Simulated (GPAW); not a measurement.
## Work function of NbSi2N4 monolayer at several levels

Wanted: work functions and dipole of NbSi2N4 monolayer, with the cost of each level.

Main program and level: GPAW 26.7.0; GPAW, PAW setups; layer in a repeated cell with vacuum, relaxation of atoms and in-plane cell, in the first sound run; inputs show where later runs differ.

**1. Starting point**

The cell holds 7 atoms: 4 N, 2 Si and 1 Nb. Its edges and angles: a = 2.920 Å, b = 2.920 Å, c = 21.159 Å, α = 90.0°, β = 90.0°, γ = 120.0°. Vacuum lies along c.

**2. Relaxation**

Forces are removed first; all later runs use this geometry.

Input file run.py:

```python
import json
import numpy as np
from ase import Atoms
from ase.filters import FrechetCellFilter
from ase.optimize import BFGS
from gpaw import GPAW, PW

slab = Atoms(
    ['N', 'Si', 'N', 'Nb', 'N', 'Si', 'N'],
    positions=[
        [0.00000, 0.00000, 7.00000],
        [-0.00000, 1.68586, 7.46943],
        [-0.00000, 1.68586, 9.21943],
        [0.00000, 0.00000, 10.57937],
        [-0.00000, 1.68586, 11.93930],
        [-0.00000, 1.68586, 13.68930],
        [0.00000, 0.00000, 14.15873]],
    cell=[[2.92, 0.0, 0.0], [-1.46, 2.52879, 0.0], [0.0, 0.0, 21.1587]],
    pbc=[True, True, True],
    magmoms=[0.0, 0.0, 0.0, 1.0, 0.0, 0.0, 0.0])

slab.calc = GPAW(mode=PW(600), xc='PBE', kpts={'size': (12, 12, 1), 'gamma': True},
                 occupations={'name': 'fermi-dirac', 'width': 0.05}, nbands='200%',
                 convergence={'density': 1e-05}, maxiter=200,
                 symmetry={'tolerance': 1e-3}, txt='slab.txt')
result = {}
# The in-plane cell is free; stress needs a cell that repeats along all three vectors
path = []
opt = BFGS(FrechetCellFilter(slab, mask=[1, 1, 0, 0, 0, 1]), maxstep=0.2)
opt.attach(lambda: path.append((slab.get_potential_energy(), slab.positions.tolist(), slab.get_forces().tolist())))
result['relaxed'] = bool(opt.run(fmax=0.02, steps=45))
result['path'] = path
result['cell'] = slab.cell.tolist()
print('in-plane lattice', slab.cell.cellpar().round(4)[[0, 1, 5]])
energy = slab.get_potential_energy()
fermi = slab.calc.get_fermi_level()
v = slab.calc.get_electrostatic_potential().mean((0, 1)) - fermi
n = slab.calc.get_pseudo_density().mean((0, 1))
L = slab.cell[2, 2]
z = np.arange(len(v)) * L / len(v)
low, high = slab.positions[:, 2].min(), slab.positions[:, 2].max()
below, above = np.interp([low - 4.8, high + 4.8], z, v)
slopes = [np.interp(x, z, np.gradient(v, z)) for x in (low - 4.8, high + 4.8)]
eps = np.array([[slab.calc.get_eigenvalues(k, s) for k in range(len(slab.calc.get_ibz_k_points()))]
                for s in range(slab.calc.get_number_of_spins())]) - fermi
top, bottom = eps[eps < 0].max(), eps[eps > 0].min()
dipole = slab.get_dipole_moment()[2]
print(f'energy {energy:.4f} eV, Fermi level {fermi:.4f} eV, dipole {dipole:.5f} e A')
print(f'potential 4.8 A off the faces, from the Fermi level: lower {below:.4f} eV, upper {above:.4f} eV')
print(f'slope of the potential there: lower {slopes[0]:.5f}, upper {slopes[1]:.5f} eV/A')
print(f'nearest levels on the mesh: {top:.4f} and {bottom:.4f} eV')
print('magnetic moment', round(slab.get_magnetic_moment(), 3))
result.update(energy=energy, fermi=fermi, dipole=dipole, below=below, above=above, slopes=slopes, edges=[top, bottom],
              z=z.tolist(), v=v.tolist(), n=n.tolist(), positions=slab.positions.tolist(),
              forces=slab.get_forces(apply_constraint=False).tolist(), moments=slab.get_magnetic_moments().tolist())
json.dump(result, open('result.json', 'w'))
```

On the command line:

```bash
OMP_NUM_THREADS=1 OPENBLAS_NUM_THREADS=1 python run.py
```

The program printed:

```text
Step          Energy          fmax
BFGS:    0      -60.254100        2.076995
BFGS:    1      -60.385740        1.086113
BFGS:    2      -60.474592        0.297631
BFGS:    3      -60.481174        0.326010
BFGS:    4      -60.511788        0.373885
BFGS:    5      -60.527263        0.302715
BFGS:    6      -60.534862        0.095541
BFGS:    7      -60.535753        0.043132
BFGS:    8      -60.536836        0.038460
BFGS:    9      -60.539394        0.025918
BFGS:   10      -60.542181        0.021299
BFGS:   11      -60.543146        0.006488
in-plane lattice [  2.9365   2.9365 120.    ]
energy -60.5372 eV, Fermi level 1.3396 eV, dipole 0.00056 e A
potential 4.8 A off the faces, from the Fermi level: lower 5.5130 eV, upper 5.5101 eV
slope of the potential there: lower -0.00008, upper 0.00140 eV/A
nearest levels on the mesh: -0.0293 and 0.0593 eV
magnetic moment 0.865
```

Wall time 34 min (1 thread of Arm Neoverse V2, shared host); peak memory 0.75 GiB.

Numbers from this step:

* dipole along the normal: 5.60e-4 e·Å
* levels nearest the Fermi level on the mesh: -0.02930, 0.05926 eV from the Fermi level
* site moments: 0.004043, 0.009108, 0.002488, 0.5444, 0.002488, 0.009108, 0.004043 μB
* sum of the site moments: 0.5757 μB

The electrostatic potential energy of an electron (without an applied field's), less the Fermi level, planar mean oscillates, so the rows of the table below give means over windows of 1.06 Å about each position, cut where the curve ends. Its maxima inside the range that stand out by 2 % of the span (Å: eV): 8.6: 0.296, 9.7: -7.77, 11.5: -7.78, 12.5: 0.292. Its minima: 7.1: -22.8, 9.3: -12.5, 10.6: -27.2, 11.8: -12.5, 14.0: -22.8.

The electrostatic potential energy of an electron (without an applied field's), less the Fermi level, planar mean by z; means over each step:

| z (Å) | electrostatic potential energy of an electron (without an applied field's), less the Fermi level, planar mean (eV) |
| --- | --- |
| 0.53 | 5.51 |
| 1.59 | 5.51 |
| 2.65 | 5.51 |
| 3.71 | 5.51 |
| 4.77 | 5.48 |
| 5.83 | 4.37 |
| 6.89 | -13.3 |
| 7.95 | -11.3 |
| 9.01 | -5.33 |
| 10.07 | -15.8 |
| 11.13 | -15.1 |
| 12.19 | -4.98 |
| 13.25 | -12.2 |
| 14.31 | -12.4 |
| 15.37 | 4.50 |
| 16.43 | 5.47 |
| 17.49 | 5.51 |
| 18.55 | 5.51 |
| 19.61 | 5.51 |
| 20.67 | 5.51 |

Table of pseudo valence density, planar mean by z:

| z (Å) | pseudo valence density, planar mean (e/Å³) |
| --- | --- |
| 4.0 | 1.1e-4 |
| 4.5 | 5.6e-4 |
| 5.0 | 0.00283 |
| 5.5 | 0.0145 |
| 6.0 | 0.0761 |
| 6.5 | 0.381 |
| 7.0 | 0.838 |
| 7.5 | 0.588 |
| 8.0 | 0.278 |
| 8.5 | 0.272 |
| 9.0 | 0.581 |
| 9.5 | 0.761 |
| 10.0 | 0.731 |
| 10.5 | 1.52 |
| 11.0 | 0.933 |
| 11.5 | 0.713 |
| 12.0 | 0.689 |
| 12.5 | 0.329 |
| 13.0 | 0.249 |
| 13.5 | 0.440 |
| 14.0 | 0.848 |
| 14.5 | 0.570 |
| 15.0 | 0.130 |
| 15.5 | 0.0245 |
| 16.0 | 0.00475 |
| 16.5 | 9.4e-4 |
| 17.0 | 1.9e-4 |
| 17.5 | 3.8e-5 |

Site moment by atom:

| atom | site moment (μB) |
| --- | --- |
| N1 | 0.004 |
| Si2 | 0.009 |
| N3 | 0.002 |
| Nb4 | 0.544 |
| N5 | 0.002 |
| Si6 | 0.009 |
| N7 | 0.004 |

The relaxation lowered the energy of the cell by 0.287 eV (energies extrapolated to zero smearing; the optimiser's log prints free energies). The largest force left on a free atom is 0.0065 eV/Å.

**3. The slab's potential**

With the geometry fixed, the planar mean of the potential gives the vacuum level on each side.

This step: GPAW, PAW setups; slab in vacuum (GPAW 26.7.0).

The cell differs from the one that the last finished run ended in (c 21.159 → 21.084 Å).

Input file run.py:

```python
import json
import numpy as np
from ase import Atoms
from gpaw import GPAW, PW

slab = Atoms(
    ['N', 'Si', 'N', 'Nb', 'N', 'Si', 'N'],
    positions=[
        [-0.00000, -0.00000, 7.00000],
        [-0.00000, 1.69537, 7.51911],
        [-0.00000, 1.69537, 9.27857],
        [-0.00000, -0.00000, 10.54175],
        [-0.00000, 1.69537, 11.80491],
        [-0.00000, 1.69537, 13.56437],
        [-0.00000, -0.00000, 14.08348]],
    cell=[[2.93648, -0.0, 0.0], [-1.46824, 2.54306, 0.0], [0.0, 0.0, 21.0835]],
    pbc=[True, True, False],
    magmoms=[0.0, 0.0, 0.0, 1.0, 0.0, 0.0, 0.0])

slab.calc = GPAW(mode=PW(500), xc='PBE', kpts={'size': (12, 12, 1), 'gamma': True},
                 occupations={'name': 'fermi-dirac', 'width': 0.05}, nbands='200%',
                 convergence={'density': 1e-05}, maxiter=200,
                 poissonsolver={'dipolelayer': 'xy'},
                 symmetry={'tolerance': 1e-3}, txt='slab.txt')
result = {}
energy = slab.get_potential_energy()
fermi = slab.calc.get_fermi_level()
v = slab.calc.get_electrostatic_potential().mean((0, 1)) - fermi
n = slab.calc.get_pseudo_density().mean((0, 1))
L = slab.cell[2, 2]
z = np.arange(len(v)) * L / len(v)
low, high = slab.positions[:, 2].min(), slab.positions[:, 2].max()
below, above = np.interp([low - 4.8, high + 4.8], z, v)
slopes = [np.interp(x, z, np.gradient(v, z)) for x in (low - 4.8, high + 4.8)]
eps = np.array([[slab.calc.get_eigenvalues(k, s) for k in range(len(slab.calc.get_ibz_k_points()))]
                for s in range(slab.calc.get_number_of_spins())]) - fermi
top, bottom = eps[eps < 0].max(), eps[eps > 0].min()
dipole = slab.get_dipole_moment()[2]
print(f'energy {energy:.4f} eV, Fermi level {fermi:.4f} eV, dipole {dipole:.5f} e A')
print(f'potential 4.8 A off the faces, from the Fermi level: lower {below:.4f} eV, upper {above:.4f} eV')
print(f'slope of the potential there: lower {slopes[0]:.5f}, upper {slopes[1]:.5f} eV/A')
print(f'nearest levels on the mesh: {top:.4f} and {bottom:.4f} eV')
print('magnetic moment', round(slab.get_magnetic_moment(), 3))
result.update(energy=energy, fermi=fermi, dipole=dipole, below=below, above=above, slopes=slopes, edges=[top, bottom],
              z=z.tolist(), v=v.tolist(), n=n.tolist(), positions=slab.positions.tolist(),
              forces=slab.get_forces(apply_constraint=False).tolist(), moments=slab.get_magnetic_moments().tolist())
json.dump(result, open('result.json', 'w'))
```

The program printed:

```text
energy -58.7947 eV, Fermi level 1.3831 eV, dipole -0.00029 e A
potential 4.8 A off the faces, from the Fermi level: lower 5.4959 eV, upper 5.5028 eV
slope of the potential there: lower -0.00098, upper 0.00098 eV/A
nearest levels on the mesh: -0.0260 and 0.0584 eV
magnetic moment 0.863
```

Wall time 2 min (1 thread); peak memory 0.32 GiB.

This step gave:

| Quantity | Value |
| --- | --- |
| dipole along the normal | -2.95e-4 e·Å |
| levels nearest the Fermi level on the mesh | -0.02603, 0.05835 eV from the Fermi level |
| upper work function | 5.503 eV |
| lower work function | 5.496 eV |
| site moments | 0.004021, 0.009180, 0.002477, 0.5426, 0.002477, 0.009180, 0.004021 μB |
| sum of the site moments | 0.5740 μB |

The electrostatic potential energy of an electron (without an applied field's), less the Fermi level, planar mean oscillates, so the rows of the table below give means over windows of 1.04 Å about each position, cut where the curve ends. Its maxima inside the range that stand out by 2 % of the span (Å: eV): 8.7: 0.229, 9.7: -7.76, 11.4: -7.76, 12.4: 0.231. Its minima: 7.2: -22.8, 9.3: -12.5, 10.5: -27.2, 11.8: -12.5, 13.9: -22.8.

Electrostatic potential energy of an electron (without an applied field's), less the Fermi level, planar mean against z; means over each step:

z (Å), electrostatic potential energy of an electron (without an applied field's), less the Fermi level, planar mean (eV) and a bar from the least value:
```
     0.52        5.5 ##############################
     1.56        5.5 ##############################
     2.60        5.5 ##############################
     3.64        5.5 ##############################
     4.68        5.5 ##############################
     5.72        4.6 #############################
     6.76      -11.3 #########
     7.80      -13.6 ######
     8.84       -4.1 ##################
     9.88      -13.5 ######
    10.92      -18.0 
    11.96       -6.6 ###############
    13.00       -8.0 #############
    14.04      -17.1 #
    15.08        3.2 ###########################
    16.12        5.4 ##############################
    17.16        5.5 ##############################
    18.20        5.5 ##############################
    19.24        5.5 ##############################
    20.28        5.5 ##############################
```

Table of pseudo valence density, planar mean by z:

| z (Å) | pseudo valence density, planar mean (e/Å³) |
| --- | --- |
| 0.00 | 0 |
| 0.56 | 1.9e-6 |
| 1.13 | 0 |
| 1.69 | 2.2e-6 |
| 2.26 | 1.9e-6 |
| 2.82 | 5.9e-6 |
| 3.39 | 2.1e-5 |
| 3.95 | 1.1e-4 |
| 4.52 | 6.7e-4 |
| 5.08 | 0.00412 |
| 5.65 | 0.0265 |
| 6.21 | 0.174 |
| 6.78 | 0.743 |
| 7.34 | 0.723 |
| 7.91 | 0.291 |
| 8.47 | 0.271 |
| 9.04 | 0.639 |
| 9.60 | 0.727 |
| 10.17 | 0.995 |
| 10.73 | 1.39 |
| 11.29 | 0.662 |
| 11.86 | 0.731 |
| 12.42 | 0.346 |
| 12.99 | 0.249 |
| 13.55 | 0.512 |
| 14.12 | 0.843 |
| 14.68 | 0.313 |
| 15.25 | 0.0493 |
| 15.81 | 0.00747 |
| 16.38 | 0.00119 |
| 16.94 | 1.9e-4 |
| 17.51 | 3.5e-5 |
| 18.07 | 6.9e-6 |
| 18.64 | 3.3e-6 |
| 19.20 | 0 |
| 19.77 | 2.1e-6 |
| 20.33 | 0 |
| 20.90 | 1.9e-6 |

Force by atom:

| atom | x (eV/Å) | y (eV/Å) | z (eV/Å) | size |
| --- | --- | --- | --- | --- |
| N1 | 0.000 | 0.000 | -0.185 | 0.185 |
| Si2 | 0.000 | 0.000 | 0.029 | 0.029 |
| N3 | 0.000 | 0.000 | 0.040 | 0.040 |
| Nb4 | 0.000 | 0.000 | 0.000 | 0.000 |
| N5 | 0.000 | 0.000 | -0.040 | 0.040 |
| Si6 | 0.000 | 0.000 | -0.029 | 0.029 |
| N7 | 0.000 | 0.000 | 0.185 | 0.185 |

The potential is flat to 9.8e-4 eV/Å where it is read, so the vacuum is wide enough.

**4. Self-consistent run: xc = "revPBE"**

The same geometry under revPBE, to see how far the functional moves the levels against the vacuum.

Changes to run.py since step 3:

```diff
@@ -19,3 +19,3 @@
 
-slab.calc = GPAW(mode=PW(500), xc='PBE', kpts={'size': (12, 12, 1), 'gamma': True},
+slab.calc = GPAW(mode=PW(500), xc='revPBE', kpts={'size': (12, 12, 1), 'gamma': True},
                  occupations={'name': 'fermi-dirac', 'width': 0.05}, nbands='200%',
```

The program printed:

```text
energy -56.2780 eV, Fermi level 1.5324 eV, dipole -0.00029 e A
potential 4.8 A off the faces, from the Fermi level: lower 5.3275 eV, upper 5.3344 eV
slope of the potential there: lower -0.00098, upper 0.00098 eV/A
nearest levels on the mesh: -0.0898 and 0.0737 eV
magnetic moment 0.892
```

Elapsed: 2 min, on 1 thread; peak memory 0.32 GiB.

This step gave:

| Item | Value |
| --- | --- |
| levels nearest the Fermi level on the mesh | -0.08982, 0.07370 eV from the Fermi level |
| upper work function | 5.334 eV |
| lower work function | 5.327 eV |
| site moments | 0.003979, 0.009632, 9.39e-4, 0.5670, 9.39e-4, 0.009632, 0.003979 μB |
| sum of the site moments | 0.5961 μB |

The electrostatic potential energy of an electron (without an applied field's), less the Fermi level, planar mean oscillates, so the rows of the table below give means over windows of 1.04 Å about each position, cut where the curve ends. Its maxima inside the range that stand out by 2 % of the span (Å: eV): 8.7: 0.110, 9.7: -7.88, 11.4: -7.88, 12.4: 0.113. Its minima: 7.2: -23.0, 9.3: -12.6, 10.5: -27.3, 11.8: -12.6, 13.9: -23.0.

Electrostatic potential energy of an electron (without an applied field's), less the Fermi level, planar mean against z; means over each step:

z (Å), electrostatic potential energy of an electron (without an applied field's), less the Fermi level, planar mean (eV) and a bar from the least value:
```
     0.52        5.3 ##############################
     1.56        5.3 ##############################
     2.60        5.3 ##############################
     3.64        5.3 ##############################
     4.68        5.3 ##############################
     5.72        4.4 #############################
     6.76      -11.4 #########
     7.80      -13.7 ######
     8.84       -4.2 ##################
     9.88      -13.6 ######
    10.92      -18.1 
    11.96       -6.8 ###############
    13.00       -8.1 #############
    14.04      -17.3 #
    15.08        3.1 ###########################
    16.12        5.3 ##############################
    17.16        5.3 ##############################
    18.20        5.3 ##############################
    19.24        5.3 ##############################
    20.28        5.3 ##############################
```

The pseudo valence density, planar mean by z:

| z (Å) | pseudo valence density, planar mean (e/Å³) |
| --- | --- |
| 4.0 | 1.4e-4 |
| 4.5 | 6.4e-4 |
| 5.0 | 0.00322 |
| 5.5 | 0.0165 |
| 6.0 | 0.0877 |
| 6.5 | 0.429 |
| 7.0 | 0.844 |
| 7.5 | 0.545 |
| 8.0 | 0.270 |
| 8.5 | 0.283 |
| 9.0 | 0.610 |
| 9.5 | 0.748 |
| 10.0 | 0.757 |
| 10.5 | 1.56 |
| 11.0 | 0.877 |
| 11.5 | 0.730 |
| 12.0 | 0.662 |
| 12.5 | 0.316 |
| 13.0 | 0.251 |
| 13.5 | 0.471 |
| 14.0 | 0.849 |
| 14.5 | 0.526 |
| 15.0 | 0.119 |
| 15.5 | 0.0219 |
| 16.0 | 0.00405 |
| 16.5 | 8.5e-4 |
| 17.0 | 1.7e-4 |
| 17.5 | 3.7e-5 |

Site moment by atom:

| atom | site moment (μB) |
| --- | --- |
| N1 | 0.004 |
| Si2 | 0.010 |
| N3 | 0.001 |
| Nb4 | 0.567 |
| N5 | 0.001 |
| Si6 | 0.010 |
| N7 | 0.004 |

Force by atom:

| atom | x (eV/Å) | y (eV/Å) | z (eV/Å) | size |
| --- | --- | --- | --- | --- |
| N1 | 0.000 | 0.000 | -0.342 | 0.342 |
| Si2 | 0.000 | 0.000 | 0.035 | 0.035 |
| N3 | 0.000 | 0.000 | -0.038 | 0.038 |
| Nb4 | 0.000 | 0.000 | 0.000 | 0.000 |
| N5 | 0.000 | 0.000 | 0.038 | 0.038 |
| Si6 | 0.000 | 0.000 | -0.035 | 0.035 |
| N7 | 0.000 | 0.000 | 0.342 | 0.342 |

The upper face's work function is 5.334 eV, against 5.503 eV in the first plane-wave PBE run at this geometry.

**5. Self-consistent run: xc = "RPBE"**

The same geometry under RPBE, to see how far the functional moves the levels against the vacuum.

Changes to run.py since step 4:

```diff
@@ -19,3 +19,3 @@
 
-slab.calc = GPAW(mode=PW(500), xc='revPBE', kpts={'size': (12, 12, 1), 'gamma': True},
+slab.calc = GPAW(mode=PW(500), xc='RPBE', kpts={'size': (12, 12, 1), 'gamma': True},
                  occupations={'name': 'fermi-dirac', 'width': 0.05}, nbands='200%',
```

The program printed:

```text
energy -55.8126 eV, Fermi level 1.5661 eV, dipole -0.00029 e A
potential 4.8 A off the faces, from the Fermi level: lower 5.3028 eV, upper 5.3097 eV
slope of the potential there: lower -0.00097, upper 0.00097 eV/A
nearest levels on the mesh: -0.1134 and 0.0783 eV
magnetic moment 0.899
```

Wall time 2.1 min (1 thread); peak memory 0.32 GiB.

This step gave:

| Quantity | Value |
| --- | --- |
| levels nearest the Fermi level on the mesh | -0.1134, 0.07830 eV from the Fermi level |
| upper work function | 5.310 eV |
| lower work function | 5.303 eV |
| site moments | 0.003954, 0.009743, 3.00e-4, 0.5739, 3.00e-4, 0.009743, 0.003954 μB |
| sum of the site moments | 0.6019 μB |

The electrostatic potential energy of an electron (without an applied field's), less the Fermi level, planar mean oscillates, so the rows of the table below give means over windows of 1.04 Å about each position, cut where the curve ends. Its maxima inside the range that stand out by 2 % of the span (Å: eV): 8.7: 0.0662, 9.7: -7.92, 11.4: -7.92, 12.4: 0.0686. Its minima: 7.2: -23.0, 9.3: -12.7, 10.5: -27.3, 11.8: -12.6, 13.9: -23.0.

Table of electrostatic potential energy of an electron (without an applied field's), less the Fermi level, planar mean by z; means over each step:

| z (Å) | electrostatic potential energy of an electron (without an applied field's), less the Fermi level, planar mean (eV) |
| --- | --- |
| 0.52 | 5.30 |
| 1.56 | 5.30 |
| 2.60 | 5.30 |
| 3.64 | 5.30 |
| 4.68 | 5.27 |
| 5.72 | 4.40 |
| 6.76 | -11.5 |
| 7.80 | -13.8 |
| 8.84 | -4.29 |
| 9.88 | -13.6 |
| 10.92 | -18.1 |
| 11.96 | -6.80 |
| 13.00 | -8.13 |
| 14.04 | -17.3 |
| 15.08 | 3.02 |
| 16.12 | 5.23 |
| 17.16 | 5.30 |
| 18.20 | 5.31 |
| 19.24 | 5.31 |
| 20.28 | 5.31 |

The upper face's work function is 5.310 eV, against 5.503 eV in the first plane-wave PBE run at this geometry.

(Part 1 of 2 ends here.)

[Logs are printed without paths, hosts, clocks, repeated set-up lines and the standing remarks that a program may print on its own settings, such as how far it seeks lower states.]

[Hosts, paths, dates, database ids (printed as entryN), source tags and the programs' standing remarks are cut or masked in the printed files.]
